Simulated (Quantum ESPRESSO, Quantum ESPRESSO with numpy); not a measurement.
# Sr2TeSe (invented, alpha-NaFeO2 type): polar coupling, polarons and model mobilities, part 2 of 2

Wanted: Fröhlich constants, polaron energies and a first estimate of mobilities in Sr2TeSe (invented, alpha-NaFeO2 type). The cell was relaxed beforehand at this level; its volume lies 2.0 % under that of the starting entry.

Quantum ESPRESSO 7.5; DFT PBE, scalar-relativistic, plane waves, GBRV ultrasoft pseudopotentials.

So far. Step 5 (Linear response at Γ): The principal values of the ε∞ are 5.61, 5.74 and 5.74. Mean Born charge (rows field, columns displacement), before the sum rule: Se1 -2.52, Te2 -2.35, Sr3 2.42 e. Step 6 (dynmat.x): The highest mode in this list at Γ, 151.6 cm⁻¹, is mostly motion of Sr (100 % of the kinetic energy). The strongest infrared line lies at 118 cm⁻¹ (E_u L_3' I), followed by 117 (A_2u L_2' I) and 123 (A_2u L_2' I).

### Step 9. Polaron and mobility models

The masses and dielectric data now enter closed formulas: Feynman's polaron for polar coupling, and, with the potentials and the stiffness, relaxation times for acoustic, polar and impurity scattering.

This step: DFT PBE, scalar-relativistic, plane waves, GBRV ultrasoft pseudopotentials (Quantum ESPRESSO with numpy post-processing).

Numbers from this step:

```
electron hydrogenic level          : 33.4 meV, effective-mass donor or acceptor, conductivity mass and static constant
electron bohr radius               : 17.5 Å
Fröhlich estimate of the gap shift : -76.8 meV, zero-point, weak-coupling estimate
```

Parabolic valleys; elastic rates added, polar scattering with in-scattering (Rode's ladder). Electrons at 300 K, model:

```csv
n = N_ionised (cm^-3),mobility (cm²/Vs),|S| (uV/K),conductivity (S/cm),power factor (uW/cm K²)
1.00e15,64.9,1082,0.0104,0.0122
1.00e16,64.7,884,0.104,0.081
1.00e17,63.4,688,1.02,0.48
1.00e18,59,497,9.45,2.33
1.00e19,53.8,307,86.1,8.09
1.00e20,55.2,132,884,15.3
```

Parabolic valleys; elastic rates added, polar scattering with in-scattering (Rode's ladder). Holes at 300 K, model:

| n = N_ionised (cm^-3) | mobility (cm²/Vs) | \|S\| (uV/K) | conductivity (S/cm) | power factor (uW/cm K²) |
| --- | --- | --- | --- | --- |
| 1.00e15 | 28.3 | 1098 | 0.00454 | 0.00547 |
| 1.00e16 | 28.3 | 900 | 0.0453 | 0.0366 |
| 1.00e17 | 27.8 | 703 | 0.445 | 0.22 |
| 1.00e18 | 26.2 | 511 | 4.19 | 1.09 |
| 1.00e19 | 23.7 | 322 | 38 | 3.95 |
| 1.00e20 | 24 | 145 | 384 | 8.06 |

Isotropic Froehlich model, one effective LO mode; binding, v, w, mass and radius near 0 K, while the mobility takes v and w at 300 K. Polarons, by row:

| carrier | Froehlich alpha | alpha hw (meV) | Feynman binding energy (meV) | v | w | model mass v²/w² (band masses) | radius (Å) | Hellwarth mobility at 300 K (cm²/Vs) |
| --- | --- | --- | --- | --- | --- | --- | --- | --- |
| electron | 1.61 | 34.7 | 35.6 | 3.14 | 2.73 | 1.32 | 38.7 | 49.5 |
| hole | 1.96 | 42.1 | 43.5 | 3.19 | 2.68 | 1.42 | 28.7 | 20.1 |

300 K, model. Mobility against carriers; values in cm²/Vs:

| carriers (cm^-3) | electron, mobility | hole, mobility |
| --- | --- | --- |
| 1.0e15 | 64.9 | 28.3 |
| 1.0e16 | 64.7 | 28.3 |
| 1.0e17 | 63.4 | 27.8 |
| 1.0e18 | 59 | 26.2 |
| 1.0e19 | 53.8 | 23.7 |
| 1.0e20 | 55.2 | 24 |

Models at n = N_ionised = 1e16 cm^-3; no intervalley or optical deformation scattering. Table of electron mobility by temperature; values in cm²/Vs:

```
temperature (K)  Hellwarth polaron  acoustic  polar optical  impurity  total
            100                170      6560            496     15900    414
            150               91.9      3570            180     25600    166
            200               67.9      2320            110     36200    103
            300               49.5      1260           69.1     59700   64.7
            400               41.5       820           55.3     85700   50.9
            500               36.7       587           48.1     1.1e5   43.4
            700                 31       354             40     1.8e5   34.7
```

Models at n = N_ionised = 1e16 cm^-3; no intervalley or optical deformation scattering. The hole mobility by temperature; values in cm²/Vs:

```
temperature (K)  Hellwarth polaron  acoustic  polar optical  impurity  total
            100               67.5      3290            215      9530    185
            150               36.7      1790           78.1     15400   72.8
            200               27.3      1160           47.5     21900     45
            300               20.1       634           29.9     36400   28.3
            400                 17       412           23.9     52300   22.3
            500               15.1       295           20.8     69600     19
            700               12.9       178           17.3     1.1e5   15.3
```

Formulas: α = (e²/4πε₀ħ)(1/ε∞ − 1/ε₀)√(m/2ħω) with the density-of-states mass of one valley; Feynman's variational v and w at temperature (Ōsaka), with Hellwarth's mobility on the conductivity mass; acoustic rate ∝ D² kT g(E)/C; Brooks–Herring impurities; elastic rates added at each energy, and the polar term solved with its in-scattering on Rode's ladder of energies E ± ħω; hydrogenic level 13.6 eV · m/ε₀² on the conductivity mass.

The models took:

| Quantity | Value |
| --- | --- |
| masses from | DFT PBE, scalar-relativistic, plane waves, GBRV ultrasoft pseudopotentials  |
| coupling from | DFT PBE, scalar-relativistic, plane waves, GBRV ultrasoft pseudopotentials  |
| ε∞ | 5.697  |
| ε static | 12.32  |
| LO energy | 21.55 meV, effective (Hellwarth-Biaggio B) |
| longitudinal modulus | 63.7 GPa |
| potential reference | deepest semicore band  |
| electron DOS mass | 0.46 m_e, one valley and band |
| electron conductivity mass | 0.372 m_e |
| electron valleys or bands | 3  |
| electron deformation potential | 5.15 eV (0.5 at least) |
| hole DOS mass | 0.68 m_e, one valley and band |
| hole conductivity mass | 0.708 m_e |
| hole valleys or bands | 2  |
| hole deformation potential | 3.93 eV (0.5 at least) |

### Step 10. What came out

| Property | Result |
| --- | --- |
| electron polaron | α = 1.61, binding 35.6 meV, Hellwarth mobility (polar modes) 49.5 cm²/Vs at 300 K |
| hole polaron | α = 1.96, binding 43.5 meV, Hellwarth mobility (polar modes) 20.1 cm²/Vs at 300 K |
| electron mobility, model, 300 K, 1e17 cm⁻³ | 63.4 cm²/Vs |
| hole mobility, model, 300 K, 1e17 cm⁻³ | 27.8 cm²/Vs |
| electron hydrogenic level | 33.4 meV, effective-mass donor or acceptor, conductivity mass and static constant |
| electron bohr radius | 17.5 Å |
| Fröhlich estimate of the gap shift | -76.8 meV, zero-point, weak-coupling estimate |

Both carriers couple with intermediate strength, and form large polarons of raised mass. The continuum model cannot tell whether a carrier traps itself on a few atoms, as holes do in many halides and oxides. Two models stand side by side: the polaron model dresses the carrier and counts polar modes alone, while the relaxation-time model keeps the bare mass and adds acoustic and impurity scattering, so their mobilities need not agree. Hellwarth's formula also reads low where kT is well under the phonon energy, by about 3kT/2ħω. For electrons at 300 K and 1e16 cm⁻³ the polar optical scattering limits the model's mobility. For holes at 300 K and 1e16 cm⁻³ the polar optical scattering limits the model's mobility. The masses differ strongly by direction, which one averaged mobility hides. These are closed-form models on parabolic, isotropic bands, good for trends. They leave out intervalley, optical deformation and piezoelectric scattering, so where polar coupling is weak the mobilities can be several times too high, for holes up to ten times. Semilocal functionals usually give gaps that are too small, and light masses that are too light along with them. Spin–orbit coupling is left out, which can shift and split bands of the heavier elements. The structure was built on a prototype and is not known to exist; its stability against other structures was not tested.

Measured cost of this study's runs, whether or not they are used above (PBE, Sr2TeSe, 4 atoms, cutoff 40 Ry), on shared hosts:

| program | run | k-mesh | hardware | runs | wall time |
| --- | --- | --- | --- | --- | --- |
| Quantum ESPRESSO's pw.x | SCF | 6×6×6 | 4 MPI ranks of Arm Neoverse V1 | 1 | 44 s |
| Quantum ESPRESSO's pw.x | bands at fixed density | – | 4 MPI ranks of Arm Neoverse V1 | 1 | 2.4 min |
| Quantum ESPRESSO's ph.x | phonons by linear response | 6×6×6 | 4 MPI ranks of Arm Neoverse V1 | 1 | 23 min |
| Quantum ESPRESSO's dynmat.x | zone-centre modes, IR and Raman | 6×6×6 | 1 thread of Arm Neoverse V1 | 3 | 0.46 s each |

Each time is that of one step. Some steps read the files of earlier runs, which need not all be listed here.

[Launcher and loader lines and one remark on files are left out of these logs.]

[Logs are printed without paths, hosts, clocks, repeated set-up lines and the standing remarks that a program may print on its own settings, such as how far it seeks lower states.]

[Hosts, paths, dates, database ids (printed as entryN), source tags and the programs' standing remarks are cut or masked in the printed files.]
